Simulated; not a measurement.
# Pb/HfS2/Pb: the effect of an inserted layer, part 4 of 7

Aim: how does a layer inserted at one face change the conductance of Pb/HfS2/Pb? Both electrodes are Pb fcc(111); the barrier is HfS2 1T layers (two layers in the relaxed core). In the first transport cell, after relaxation, the nearest pair of electrode and barrier is Pb–S at 3.61 Å, at a slant, too long for a bond, at the lower face and Pb–S at 3.61 Å, at a slant, too long for a bond, at the upper one. A gap without bonds adds to the barrier. Added layers are forced onto the same net, whatever their own spacing. All share a net of side 3.63 Å, which strains the lower electrode by +2.1 % and the barrier by +0.0 %, against typed lattice constants near PBE's. The first steps treat the bulk electrodes alone.

PBE+D3(BJ) DFT, plane waves, PAW files (the session's first sound run).

So far, transmission at the Fermi level (a spin, zone mean): step 4 (the open system: T(E), inserted clean, atomic planes in the barrier 6) 0.0528; step 5 (conductance on a fine mesh, inserted clean, atomic planes in the barrier 6) 0.0638. Also channels of the lower lead: step 4 1.38; step 5 1.36.

**6. Relaxation, 15 atoms, inserted 1 monolayer of Al at the left face**

This step: PBE+D3(BJ) DFT, plane waves, PAW files.

System of this step: Pb/1 monolayer of Al/HfS2/Pb. The cell holds 15 atoms: 8 Pb, 1 Al, 4 S and 2 Hf. Cell: a = 3.630 Å, b = 3.630 Å, c = 49.457 Å, α = 90.0°, β = 90.0°, γ = 120.0°. Vacuum lies along c.

The new interface needs a relaxation of its own, since bond lengths at the faces set the dipole and the overlap. A short slab in vacuum serves: only the barrier and the layers next to it are taken over, and later cells can add or drop layers in the barrier's middle. The dipole correction removes the field that unlike faces would set up across the vacuum. Dispersion is added because the sheets are held by van der Waals forces.

Contents of input.yaml:

```yaml
crystal:
  lattice:
    - [3.63, 0.0, 0.0]
    - [-1.815, 3.1436722157, 0.0]
    - [0.0, 0.0, 49.4570368699]
  atoms:
    - { symbol: Pb, position: [0.0, 0.0, 0.1617565569] }
    - { symbol: Pb, position: [0.33333333, 0.66666667, 0.2196290968] }
    - { symbol: Pb, position: [0.66666667, 0.33333333, 0.2775016367] }
    - { symbol: Pb, position: [0.0, 0.0, 0.3353741766] }
    - { symbol: Al, position: [0.33333333, 0.66666667, 0.3704310854] }
    - { symbol: S, position: [0.33333333, 0.66666667, 0.4290678373] }
    - { symbol: Hf, position: [0.0, 0.0, 0.4583862133] }
    - { symbol: S, position: [0.66666667, 0.33333333, 0.4877045892] }
    - { symbol: S, position: [0.33333333, 0.66666667, 0.5473523196] }
    - { symbol: Hf, position: [0.0, 0.0, 0.5766706955] }
    - { symbol: S, position: [0.66666667, 0.33333333, 0.6059890715] }
    - { symbol: Pb, position: [0.0, 0.0, 0.6646258234] }
    - { symbol: Pb, position: [0.33333333, 0.66666667, 0.7224983633] }
    - { symbol: Pb, position: [0.66666667, 0.33333333, 0.7803709032] }
    - { symbol: Pb, position: [0.0, 0.0, 0.8382434431] }
kpoints:
  mp_grid: { grid: [8, 8, 1] }
scf:
  occupations: { method: fermi_dirac, width: 0.1 }
  max_iter: 150
hamiltonian:
  xc: pbe
  dispersion: d3bj
efield:
  axis: 3
  dipole_correction: true
relax:
  f_tol: 0.04
  max_steps: 60
output:
  forces: true
```

Launch:

```console
> dft run input.yaml --threads 4 --pin off --max-ram 10240MiB --backend cpu --events-out ev --progress --plain --runs-dir out
```

Numbers of over 12 decimals in the logs are rounded to 6 here.

The program printed:

```text
[...]
Crystal: 15 atoms, lattice volume = 564.380 Å³
Basis set: ecut = 420 eV, 10917 PW (Γ), exchange–correlation on 50×50×720 points (8 copies of the dense FFT grid, shifted against one another)
Bands: 115, of which v1, the nominal top of the filled ones, is band 96 counted from 1 (95 counted from 0)
Symmetry: 6 space group operations
[...]
k-points: 10 of 64 (time reversal used)
[...]
SCF iter   1: F=—  HF=-130852.385867 eV  |F-HF|=—  |Δ(HF+E_count)|=         —  Δρ=3.23e-3  dr2=6.96e0  ethr=1.77e-3  p=0.009 e·Å  D=2.88e-3 V/Å  ΔV_dip=-0.14 eV  dr2_dipole=2.48e-1  V_vac-E_F(+/−)=3.77/3.91 eV  ⟨swp⟩=7.8  Hψ=4714  notcnv=0  defer=2
[...]
SCF iter   6: F=-130852.296506 eV  HF=-130852.296515 eV  |F-HF|=9.20e-6  |Δ(HF+E_count)|=   1.48e-5  Δρ=2.31e-5  dr2=9.26e-6  ethr=2.09e-8  p=-0.003 e·Å  D=-8.30e-4 V/Å  ΔV_dip=0.04 eV  dr2_dipole=2.69e-8  V_vac-E_F(+/−)=3.87/3.83 eV  ⟨swp⟩=5.0  Hψ=4085  notcnv=0
[...]
SCF 1 converged in 6 iterations: F = -130852.296506 eV  dr2 = 9.26e-6
[...]
relax step   1: F+E_penalty+E_count = -130852.29650599 eV  Δ(F+E_penalty+E_count) = +0.000e0 eV  max|allowed force component| = 1.955e0 eV/Å  Δτ_max = 0.0000 Å  (6 SCF iters, dr2 threshold 4.00e-5 eV, accepted)
[...]
SCF iter   5: F=-130852.733128 eV  HF=-130852.733218 eV  |F-HF|=8.99e-5  |Δ(HF+E_count)|=   2.39e-5  Δρ=6.80e-5  dr2=6.00e-5  ethr=5.24e-8  p=-0.002 e·Å  D=-5.56e-4 V/Å  ΔV_dip=0.03 eV  dr2_dipole=6.24e-6  V_vac-E_F(+/−)=3.88/3.85 eV  ⟨swp⟩=3.0  Hψ=4579  notcnv=0
[...]
SCF 2 converged in 5 iterations: F = -130852.733128 eV  dr2 = 6.00e-5
relax step   2: F+E_penalty+E_count = -130852.73312777 eV  Δ(F+E_penalty+E_count) = -4.366e-1 eV  max|allowed force component| = 1.082e0 eV/Å  Δτ_max = 0.1948 Å  (5 SCF iters, dr2 threshold 1.00e-4 eV, accepted)
[...]
SCF iter   6: F=-130852.875889 eV  HF=-130852.875891 eV  |F-HF|=1.62e-6  |Δ(HF+E_count)|=   1.77e-5  Δρ=1.48e-5  dr2=2.56e-6  ethr=3.34e-8  p=-0.002 e·Å  D=-5.76e-4 V/Å  ΔV_dip=0.03 eV  dr2_dipole=4.32e-7  V_vac-E_F(+/−)=3.88/3.85 eV  ⟨swp⟩=4.2  Hψ=3667  notcnv=0
[...]
SCF 3 converged in 6 iterations: F = -130852.875889 eV  dr2 = 2.56e-6
relax step   3: F+E_penalty+E_count = -130852.87588897 eV  Δ(F+E_penalty+E_count) = -1.428e-1 eV  max|allowed force component| = 1.166e-1 eV/Å  Δτ_max = 0.1949 Å  (6 SCF iters, dr2 threshold 7.32e-5 eV, accepted)
[...]
relax step   4: F+E_penalty+E_count = -130852.88578315 eV  Δ(F+E_penalty+E_count) = -9.894e-3 eV  max|allowed force component| = 1.352e-1 eV/Å  Δτ_max = 0.1630 Å  (8 SCF iters, accepted)
[...]
relax step   5: F+E_penalty+E_count = -130852.89233654 eV  Δ(F+E_penalty+E_count) = -6.553e-3 eV  max|allowed force component| = 4.511e-2 eV/Å  Δτ_max = 0.0868 Å  (8 SCF iters, accepted)
SCF iter   1: F=—  HF=-130852.892833 eV  |F-HF|=—  |Δ(HF+E_count)|=         —  Δρ=3.76e-4  dr2=9.61e-4  ethr=4.48e-6  p=-0.002 e·Å  D=-5.86e-4 V/Å  ΔV_dip=0.03 eV  dr2_dipole=1.74e-6  V_vac-E_F(+/−)=3.89/3.86 eV  ⟨swp⟩=3.1  Hψ=2674  notcnv=0  defer=29
[...]
SCF iter   6: F=-130852.892838 eV  HF=-130852.892838 eV  |F-HF|=5.82e-9  |Δ(HF+E_count)|=   1.87e-8  Δρ=7.67e-7  dr2=8.50e-9  ethr=5.24e-11  p=-0.002 e·Å  D=-5.86e-4 V/Å  ΔV_dip=0.03 eV  dr2_dipole=1.33e-9  V_vac-E_F(+/−)=3.89/3.86 eV  ⟨swp⟩=4.0  Hψ=3568  notcnv=0
[...]
SCF 6 converged in 6 iterations: F = -130852.892838 eV  dr2 = 8.50e-9
relax step   6: F+E_penalty+E_count = -130852.89283829 eV  Δ(F+E_penalty+E_count) = -5.017e-4 eV  max|allowed force component| = 1.819e-2 eV/Å  Δτ_max = 0.0137 Å  (6 SCF iters, accepted)
SCF converged after 6 iterations
Free energy (F): -130852.892838 eV
[...]
Internal energy: -130852.665908 eV  (E = F + TS)
E sigma→0 (E₀):  -130852.779373 eV
Entropy (-TS):   -0.226931 eV (-15.129 meV/atom)
Fermi energy:    6.283179 eV
Dipole field:    D = -0.000557 V/Å  (p = -0.001737 e·Å, saw-weighted, corrected)
Work function:   Φ+ = 3.8857 eV   Φ− = 3.8580 eV
[...]
--- Forces (eV/Å), atoms counted from 1 ---
  atom   1  Pb    -0.00000000     0.00000000    -0.00319964
  atom   2  Pb     0.00000000    -0.00000000     0.00240745
  atom   3  Pb     0.00000000     0.00000000    -0.00293503
  atom   4  Pb    -0.00000000     0.00000000    -0.00280772
  atom   5  Al    -0.00000000    -0.00000000     0.00264831
  atom   6  S     -0.00000000     0.00000000     0.00294769
  atom   7  Hf     0.00000000    -0.00000000    -0.01364553
  atom   8  S      0.00000000    -0.00000000     0.01748780
  atom   9  S     -0.00000000     0.00000000    -0.00693595
  atom  10  Hf    -0.00000000     0.00000000     0.00475986
  atom  11  S      0.00000000    -0.00000000     0.00319461
  atom  12  Pb    -0.00000000     0.00000000     0.01391834
  atom  13  Pb     0.00000000    -0.00000000    -0.01819325
  atom  14  Pb    -0.00000000     0.00000000    -0.00085471
  atom  15  Pb     0.00000000    -0.00000000     0.00118485
  max |Σ_I F_I| component: 2.29e-5 eV/Å
--- Relaxed structure (6 steps of the walk, 6 accepted, 0 SCFs on fresh bases) ---
  F+E_penalty+E_count = -130852.89283829 eV   max|allowed force component| = 1.819e-2 eV/Å
  atoms:
    - { symbol: Pb, position: [-3.210991801766493e-17, -1.7270135943208994e-17, 0.161793] }
    - { symbol: Pb, position: [0.333333, 0.666667, 0.218651] }
    - { symbol: Pb, position: [0.666667, 0.333333, 0.274830] }
[...]
- { symbol: Al, position: [0.333333, 0.666667, 0.380311] }
    - { symbol: S, position: [0.333333, 0.666667, 0.429042] }
    - { symbol: Hf, position: [-3.3634694457085423e-17, -1.7270135943208982e-17, 0.459935] }
    - { symbol: S, position: [0.666667, 0.333333, 0.488509] }
    - { symbol: S, position: [0.333333, 0.666667, 0.546073] }
    - { symbol: Hf, position: [-3.044026463648646e-17, -1.727013594320897e-17, 0.575051] }
    - { symbol: S, position: [0.666667, 0.333333, 0.605091] }
[...]
- { symbol: Pb, position: [0.333333, 0.666667, 0.722012] }
    - { symbol: Pb, position: [0.666667, 0.333333, 0.778846] }
[...]
```

It took 2.7 min on 4 threads of Arm Neoverse N1, shared host; peak memory 1.7 GiB; 11 min of CPU time.

This run has no spin polarisation although its electron count is odd.

The steps of the relaxation:

```
step  energy less that of the first step (eV)  largest force component (eV/Å)
   1                                   0.0000                          1.9548
   2                                  -0.4366                          1.0824
   3                                  -0.5794                          0.1166
   4                                  -0.5893                          0.1352
   5                                  -0.5958                          0.0451
   6                                  -0.5963                          0.0182
```

Forces are held to the 6 operations that the run works with; a distortion that breaks them can't arise in this run.

The atoms that moved most (Å):

```
atom     dx     dy      dz  length
 Al5  0.000  0.000   0.489   0.489
 Pb3  0.000  0.000  -0.132   0.132
Pb15  0.000  0.000  -0.116   0.116
Hf10  0.000  0.000  -0.080   0.080
 Hf7  0.000  0.000   0.077   0.077
Pb14  0.000  0.000  -0.075   0.075
  S9  0.000  0.000  -0.063   0.063
 Pb2  0.000  0.000  -0.048   0.048
```

Final coordinates:

```cif
data_structure
_symmetry_space_group_name_H-M 'P 1'
_symmetry_Int_Tables_number 1
_cell_length_a 3.6300
_cell_length_b 3.6300
_cell_length_c 49.4570
_cell_angle_alpha 90.000
_cell_angle_beta 90.000
_cell_angle_gamma 120.000
_cell_volume 564.38
loop_
_atom_site_label
_atom_site_type_symbol
_atom_site_fract_x
_atom_site_fract_y
_atom_site_fract_z
_atom_site_occupancy
Pb1 Pb 0.00000 0.00000 0.16179 1
Pb2 Pb 0.33333 0.66667 0.21865 1
Pb3 Pb 0.66667 0.33333 0.27483 1
Pb4 Pb 0.00000 0.00000 0.33453 1
Al5 Al 0.33333 0.66667 0.38031 1
S6 S 0.33333 0.66667 0.42904 1
Hf7 Hf 0.00000 0.00000 0.45993 1
S8 S 0.66667 0.33333 0.48851 1
S9 S 0.33333 0.66667 0.54607 1
Hf10 Hf 0.00000 0.00000 0.57505 1
S11 S 0.66667 0.33333 0.60509 1
Pb12 Pb 0.00000 0.00000 0.66502 1
Pb13 Pb 0.33333 0.66667 0.72201 1
Pb14 Pb 0.66667 0.33333 0.77885 1
Pb15 Pb 0.00000 0.00000 0.83590 1
```

This step gave:

| Quantity | Value |
| --- | --- |
| free energy | -130852.8928 eV |
| Fermi energy | 6.283 eV |

The largest force component on a free atom ends at 0.018 eV/Å. At one or more of this run's solves the program warned of density in the dipole ramp over its bound, where dipole, forces and levels can be off.

(Part 4 of 7 ends here.)

[Logs are printed without paths, hosts, clocks, repeated set-up lines and the standing remarks that a program may print on its own settings, such as how far it seeks lower states.]

[Hosts, paths, dates, database ids (printed as entryN), source tags and the programs' standing remarks are cut or masked in the printed files.]
